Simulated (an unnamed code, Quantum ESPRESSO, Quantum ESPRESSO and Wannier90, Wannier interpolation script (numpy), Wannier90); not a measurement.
**free-standing triangular Ni monolayer, spacing 2.356 A: intrinsic Hall effects**

Aim: the intrinsic anomalous Hall and Nernst conductivities of free-standing triangular Ni monolayer, spacing 2.356 A, and how far they are converged.

Calculated with Quantum ESPRESSO and Wannier90; PBE, plane waves, spinors with spin–orbit coupling; Wannier interpolation.

Most raw output is cut from this account.

### 1. Set-up

The cell holds 1 atom: 1 Ni. Its edges and angles: a = 2.356 Å, b = 2.356 Å, c = 14.000 Å, α = 90.0°, β = 90.0°, γ = 120.0°. model lattice. Vacuum lies along c.

 

### 2. Self-consistent run

Anomalous and spin Hall currents need spin–orbit coupling here, so the states are spinors from the start. The run fixes the density and the energy scale for the windows of the Wannier step. With the coupling on, the direction of the moments lowers the symmetry and decides which components may be finite.

Starting order: parallel moments, majority spin along (0.00, 0.00, 1.00).

Input file scf.in:

```
&control
  calculation = 'scf', prefix = 'w', outdir = './tmp', pseudo_dir = './pseudo'
/
&system
  ibrav = 0, nat = 1, ntyp = 1
  ecutwfc = 83
  occupations = 'smearing', smearing = 'fd', degauss = 0.003675
  nbnd = 29
  noncolin = .true., lspinorb = .true.
  starting_magnetization(1) = 0.083, angle1(1) = 0.0000, angle2(1) = 0.0000
/
&electrons
  conv_thr = 1e-09, mixing_beta = 0.4, mixing_mode = 'plain', electron_maxstep = 100
/
CELL_PARAMETERS angstrom
 2.35600000 0.00000000 0.00000000
 -1.17800000 2.04035600 0.00000000
 0.00000000 0.00000000 14.00000000
ATOMIC_SPECIES
 Ni 1.0 Ni.upf
ATOMIC_POSITIONS crystal
 Ni 0.00000000 0.00000000 0.50000000
K_POINTS automatic
 10 10 1 0 0 0
```

On the command line:

```bash
$ OMP_NUM_THREADS=1 mpirun -n 2 pw.x -nk 2 -in scf.in > scf.out
```

It took 33 s on 2 MPI ranks of Arm Neoverse V2, shared host; 66 s of CPU time.

Read from the output:

```
Fermi energy           : -1.513 eV
magnetization          : 0, 0, 0.72 μB
absolute magnetization : 0.9 μB
```

Spin moment in the sphere by atom:

```tsv
atom	x (μB)	y (μB)	z (μB)	size
Ni1	0.000	0.000	0.801	0.801
```

The run ends ferromagnetic, in the typed pattern.

### 3. Reference path

A path that lies mostly off the mesh serves as the test of the interpolation.

Input file bands.in:

```
&control
  calculation = 'bands', prefix = 'w', outdir = './tmp', pseudo_dir = './pseudo', verbosity = 'low'
/
&system
  ibrav = 0, nat = 1, ntyp = 1
  ecutwfc = 83
  occupations = 'smearing', smearing = 'fd', degauss = 0.003675
  nbnd = 29
  noncolin = .true., lspinorb = .true.
  starting_magnetization(1) = 0.083, angle1(1) = 0.0000, angle2(1) = 0.0000
/
&electrons
  conv_thr = 1e-09, mixing_beta = 0.4, mixing_mode = 'plain', electron_maxstep = 100, diago_full_acc = .true.
/
CELL_PARAMETERS angstrom
 2.35600000 0.00000000 0.00000000
 -1.17800000 2.04035600 0.00000000
 0.00000000 0.00000000 14.00000000
ATOMIC_SPECIES
 Ni 1.0 Ni.upf
ATOMIC_POSITIONS crystal
 Ni 0.00000000 0.00000000 0.50000000
K_POINTS crystal_b
4
 0.00000000 0.00000000 0.00000000 10
 0.49999999 0.00000002 0.00000000 10
 0.33333332 0.33333336 0.00000000 10
 0.00000000 0.00000000 0.00000000 10
```

On the command line:

```bash
$ OMP_NUM_THREADS=1 mpirun -n 2 pw.x -nk 2 -in bands.in > bands.out
```

Elapsed: 40 s, on 2 MPI ranks.

### 4. Non-self-consistent run

This interface needs every point of a uniform mesh, without symmetry, and many empty states for the outer window.

Input file nscf.in:

```
&control
  calculation = 'nscf', prefix = 'w', outdir = './tmp', pseudo_dir = './pseudo', verbosity = 'low'
/
&system
  ibrav = 0, nat = 1, ntyp = 1
  ecutwfc = 83
  occupations = 'smearing', smearing = 'fd', degauss = 0.003675
  nbnd = 89
  noncolin = .true., lspinorb = .true.
  starting_magnetization(1) = 0.083, angle1(1) = 0.0000, angle2(1) = 0.0000
  nosym = .true., noinv = .true.
/
&electrons
  conv_thr = 1e-09, mixing_beta = 0.4, mixing_mode = 'plain', electron_maxstep = 100, diago_full_acc = .true.
/
CELL_PARAMETERS angstrom
 2.35600000 0.00000000 0.00000000
 -1.17800000 2.04035600 0.00000000
 0.00000000 0.00000000 14.00000000
ATOMIC_SPECIES
 Ni 1.0 Ni.upf
ATOMIC_POSITIONS crystal
 Ni 0.00000000 0.00000000 0.50000000
K_POINTS crystal
49
 0.0000000000 0.0000000000 0.0000000000 0.02040816
 0.0000000000 0.1428571429 0.0000000000 0.02040816
 0.0000000000 0.2857142857 0.0000000000 0.02040816
 ... (the rest of the uniform mesh)
```

On the command line:

```bash
$ OMP_NUM_THREADS=1 mpirun -n 2 pw.x -nk 2 -in nscf.in > nscf.out
```

Elapsed: 5 min, on 2 MPI ranks; 10 min of CPU time.

### 5. Overlaps, projections and spin matrices

Overlaps between neighbouring points give spreads and the position operator; the spin matrices serve the spin current.

Input file pw2wan.in:

```
&inputpp
  outdir = './tmp', prefix = 'w', seedname = 'w'
  write_mmn = .true., write_amn = .true., write_spn = .true., spn_formatted = .true.
/
```

On the command line:

```bash
$ OMP_NUM_THREADS=1 mpirun -n 2 pw2wannier90.x -in pw2wan.in > pw2wannier90.out
```

The job ended after 50 s (2 MPI ranks).

### 6. Wannier90

Wannier90 first disentangles the subspace, then fixes the gauge.

Input file w.win:

```
num_wann = 18
num_bands = 81
exclude_bands = 1-8
dis_win_max = 35.11
dis_froz_max = 1.49
dis_num_iter = 200
dis_conv_tol = 1e-7
dis_mix_ratio = 0.8
num_iter = 200
conv_tol = 1e-6
conv_window = 4
num_print_cycles = 50
guiding_centres = true
spinors = true
spn_formatted = true
write_u_matrices = true
begin projections
f=0.000000,0.000000,0.500000:s;p;d
end projections
begin unit_cell_cart
ang
 2.35600000 0.00000000 0.00000000
 -1.17800000 2.04035600 0.00000000
 0.00000000 0.00000000 14.00000000
end unit_cell_cart
begin atoms_frac
Ni 0.00000000 0.00000000 0.50000000
end atoms_frac
mp_grid = 7 7 1
begin kpoints
 0.0000000000 0.0000000000 0.0000000000
 0.0000000000 0.1428571429 0.0000000000
 0.0000000000 0.2857142857 0.0000000000
 ... (the rest of the uniform mesh)
end kpoints
```

On the command line:

```bash
$ OMP_NUM_THREADS=1 mpirun -n 2 wannier90.x w > wannier90.out
```

This step gave:

| Property | Result |
| --- | --- |
| gauge-invariant spread | 11.95 Å² |
| diagonal spread | 0.05393 Å² |
| off-diagonal spread | 3.904 Å² |
| total spread | 15.90 Å² |

### 7. Check of the interpolation

Before any sum the model is held against the path.

Input file w.win:

```
(the same file with)
geninterp = true
```

On the command line:

```bash
$ OMP_NUM_THREADS=1 postw90.x w > geninterp.out
```

Wannier model against the run's bands. Electronic bands along the path, in eV, zero at the Fermi level; # counts the bands kept:

```tsv
point	#7	#8	#9	#10	#11	#12	#13	#14
Γ	-1.48	-1.29	-0.84	-0.74	0.42	0.53	0.65	0.79
halfway	-1.23	-1.15	-1.01	-0.87	-0.37	0.28	5.68	5.72
M	-0.26	-0.10	0.11	0.77	2.58	2.70	8.09	8.32
halfway	-0.75	-0.62	-0.34	-0.23	4.60	4.71	8.31	8.50
K	-1.20	-1.08	-0.70	-0.22	8.19	8.29	8.34	8.40
halfway	-1.15	-1.10	-0.71	-0.40	0.11	0.26	7.39	7.40
Γ	-1.48	-1.29	-0.84	-0.74	0.42	0.53	0.65	0.79
```

The same for DFT:

```tsv
point	#7	#8	#9	#10	#11	#12	#13	#14
Γ	-1.48	-1.29	-0.84	-0.74	0.42	0.53	0.65	0.79
M	-0.26	-0.10	0.10	0.77	2.53	2.65	7.62	7.82
K	-1.21	-1.09	-0.70	-0.22	7.90	7.96	8.02	8.07
Γ	-1.48	-1.29	-0.84	-0.74	0.42	0.53	0.65	0.79
```

Numbers from this step:

* miss along the path near the Fermi energy, r.m.s.: 0.0269 eV
* miss along the path near the Fermi energy, largest: 0.2159 eV

### 8. Hall conductivity by postw90

postw90 sums the same curvature point by point at zero temperature, here on a coarse mesh as a check of size and sign.

Input file w.win:

```
(the same file with)
berry = true
berry_task = ahc
berry_kmesh = 77 77 1
berry_curv_adpt_kmesh = 5
berry_curv_adpt_kmesh_thresh = 200
fermi_energy_min = -2.5126
fermi_energy_max = -0.5126
fermi_energy_step = 0.1
```

On the command line:

```bash
$ OMP_NUM_THREADS=1 mpirun -n 2 postw90.x w > ahc.out
```

T = 0 K, mesh [77, 77, 1]. Table of anomalous Hall conductivity, xy by shift of the Fermi energy, zero at the Fermi energy typed for the model:

```tsv
shift of the Fermi energy (eV)	anomalous Hall conductivity, xy (e²/h)
-1.000	-1.95
-0.900	0.799
-0.800	-0.732
-0.700	-0.073
-0.600	-0.653
-0.500	-0.219
-0.400	-0.23
-0.300	0.502
-0.200	0.251
-0.100	0.064
0.000	-0.61
0.100	0.973
0.200	0.499
0.300	0.972
0.400	1.79
0.500	1.51
0.600	0.627
0.700	0.406
0.800	0.408
0.900	0.261
1.000	0.191
```

The scan is centred on the Fermi energy typed for the model. At zero temperature and on this coarse mesh it is a rough check: at zero shift it gives -0.610 against -0.226 from the script's dense sum, whose Fermi energy is moved by +19 meV.

### 9. Sums over the zone

Now the model is summed over the zone. Several meshes show the convergence; the finer ones use the symmetry of the state to skip equivalent points.

A script takes Wannier90's subspace and gauge as they are, with no iterations of its own, and reads the exact spin matrices. Pairs of states closer than 0.02 eV are damped in the spin and orbital sums (the key broadening serves the optics alone). Meshes are rounded to multiples of the Wannier mesh, and the results are averaged over the point group, which imposes its zeros and equalities. The key l_leaves_out drops the listed p shells from the orbital operator. The cell holds 14.0 Å along the normal, vacuum included. Logs give S/cm of that cell; tables and results give the sheet's conductance, and components with a current or field along the normal have no meaning. The axis is that of the majority spin, which the programs print as a positive magnetization.

Input file berry.in:

```
seed = w
model = wannier90
reduce_mesh = true
fermi_energy = -1.51264
temperature = 200
threads = 2
electrons = 10
moments = 0.000 -0.000 0.801
meshes = 77 77 1  168 168 1  259 259 1
outer_window = -7.85 35.11
frozen_window = -7.85 1.49
l_leaves_out = 2  # p shells of the metals
broadening = 0.05
plane = -0.5 -0.5 -0.0  1 0 0  0 1 0
plane_points = 61
node_window = 0.2
node_mesh = 14
```

On the command line:

```bash
$ python berry.py berry.in
```

It took 6.5 s on 2 threads; peak memory 0.25 GiB; 10 s of CPU time.

The model follows the run's bands within 1.5 eV of the Fermi energy to 27 meV r.m.s. and 216 meV at worst, inside the 50 and 400 meV that were set as limits.

On the meshes from coarse to fine the Hall conductance at 200 K reads -0.205, -0.232 and -0.226 e²/h. The last step changes it by about 3 %.

On the meshes from coarse to fine the spin Hall component z:xy at 200 K reads 0.181, 0.180 and 0.177 (hbar/e) e²/h. The last step changes it by about 1 %, so at the Fermi energy the sum has settled for this model.

T = 200 K, mesh [259, 259, 1]. Table of anomalous Hall conductivity, xy by shift of the Fermi energy, zero at the neutral filling:

```tsv
shift of the Fermi energy (eV)	anomalous Hall conductivity, xy (e²/h)
-1.50	-1.20
-1.35	-0.842
-1.20	-0.8
-1.05	-2.15
-0.95	-0.885
-0.80	-1.22
-0.65	-0.565
-0.50	-0.411
-0.35	0.223
-0.20	0.433
-0.05	-0.066
0.00	-0.226
0.05	0.136
0.20	0.844
0.35	1.55
0.50	1.28
0.65	0.43
0.80	0.317
0.95	0.219
1.05	0.174
1.20	0.127
1.35	0.094
1.50	0.07
```

T = 200 K, mesh [259, 259, 1]. Spin Hall conductivity, z:xy against shift of the Fermi energy, zero at the neutral filling:

shift of the Fermi energy (eV), spin Hall conductivity, z:xy ((hbar/e) e²/h) and a bar from the least value:
```
    -1.50      -0.15 ####
    -1.40      -0.04 ######
    -1.35      -0.06 ######
    -1.25      -0.20 ###
    -1.20      -0.27 ##
    -1.10      -0.20 ###
    -1.00       0.26 ############
    -0.95       0.51 #################
    -0.85       0.83 ########################
    -0.75       1.16 ##############################
    -0.70       1.11 #############################
    -0.60       0.72 #####################
    -0.55       0.57 ##################
    -0.45       0.43 ################
    -0.35       0.50 #################
    -0.30       0.77 ######################
    -0.20       0.46 ################
    -0.10       0.25 ############
    -0.05       0.23 ############
     0.00       0.18 ###########
     0.05      -0.01 #######
     0.10      -0.36 
     0.20       0.18 ###########
     0.30       0.56 ##################
     0.35       0.82 #######################
     0.45       1.15 ##############################
     0.55       0.43 ################
     0.60       0.32 #############
     0.70       0.27 ############
     0.75       0.24 ############
     0.85       0.20 ###########
     0.95       0.17 ##########
     1.00       0.16 ##########
     1.10       0.13 ##########
     1.20       0.12 #########
     1.25       0.11 #########
     1.35       0.09 #########
     1.40       0.09 #########
     1.50       0.08 #########
```

Sign(Ω) log10(1 + |Ω|/Å²), Ω along z of the filled states over k along [1.0, 0.0, 0.0] and k along [0.0, 1.0, 0.0].

Ten even steps from '0' (-0.77) to '9' (0.95), each cell a mean:
```
444444444444455543444444444345
444444444444455553444444444434
445644556555546754444444444444
444412577887521244444444444444
444444444444443335444444444444
444584444444444445754444444444
444594444444444444586444444444
444595444433333444457744444444
444594444433222334444684444334
444444444432122223444445443444
556602444432144322344444335445
555731344443223341234444425545
444444444444322221233444454444
434444476444433222333444495444
444444447754444333344444595444
444444444685444444444444495444
444444444457544444444444485444
444444444444544444444443234444
444444444444432236788764104444
444444444444345545565554458644
434444444444344444444444445554
543444444444355443444444444455
```
Columns: k along [1.0, 0.0, 0.0] from -0.5 to 0.5; rows upwards: k along [0.0, 1.0, 0.0] from -0.5 to 0.5.

### 10. Size in conductance quanta

The log gives -62.5 S/cm for a cell 14.00 Å high. A sheet's conductance is that value times the height: -62.5 S/cm × 14.00×10⁻⁸ cm = -0.875×10⁻⁵ S. One quantum is e²/h = 3.874×10⁻⁵ S, so the sheet carries -0.226 e²/h, whatever the vacuum.

### 11. Results

| Item | Value |
| --- | --- |
| state | ferromagnetic |
| anomalous Hall conductivity at 200 K, σ_xy | -0.226 e²/h |
| anomalous Nernst conductivity at 200 K | -0.11 nA/K, in doubt |
| spin Hall conductivity z:xy (spin:current,field) at 200 K | 0.177 (hbar/e) e²/h |
| Wannier functions | 18, miss along the path 27 meV r.m.s. near the Fermi energy |

In words: At 200 K the intrinsic Hall conductivity of the sheet is -0.226 e²/h. The spin Hall conductivity z:xy is 0.177 (hbar/e) e²/h. In doubt: the Nernst value (on a common mesh the model from a second program gives 0.154 against -0.107 for one component). A shift of the Fermi energy by ±0.1 eV moves the largest component between -0.226 and 1.23 e²/h, so doping, disorder or another functional can change it much. The curvature on the map reaches about 41 Å². In the results only the spin Hall component with the spin along the moments is given; where spin–orbit splittings are small, it also hangs on the damping of close pairs (0.02 eV here). Only the intrinsic part is computed; wherever there are carriers, scattering adds side-jump and skew parts of either sign. The typed magnetic state was kept; it was not shown to be the lowest, and a real sample may order otherwise. The atoms were not relaxed.

[Logs and program files are shortened in this print: banners, set-up blocks, solver, clock and traceback lines can be left out without a mark of their own.]

[Logs are printed without paths, hosts, clocks, repeated set-up lines and the standing remarks that a program may print on its own settings, such as how far it seeks lower states.]

[Hosts, paths, dates, database ids (printed as entryN), source tags and the programs' standing remarks are cut or masked in the printed files.]

[Where a cell is said to come from a database of computed structures, the database is the Materials Project.]

[Lattice constants of own cells that a recipe calls measured were typed without a cited source.]

[This study's Quantum ESPRESSO runs used version 7.5.]
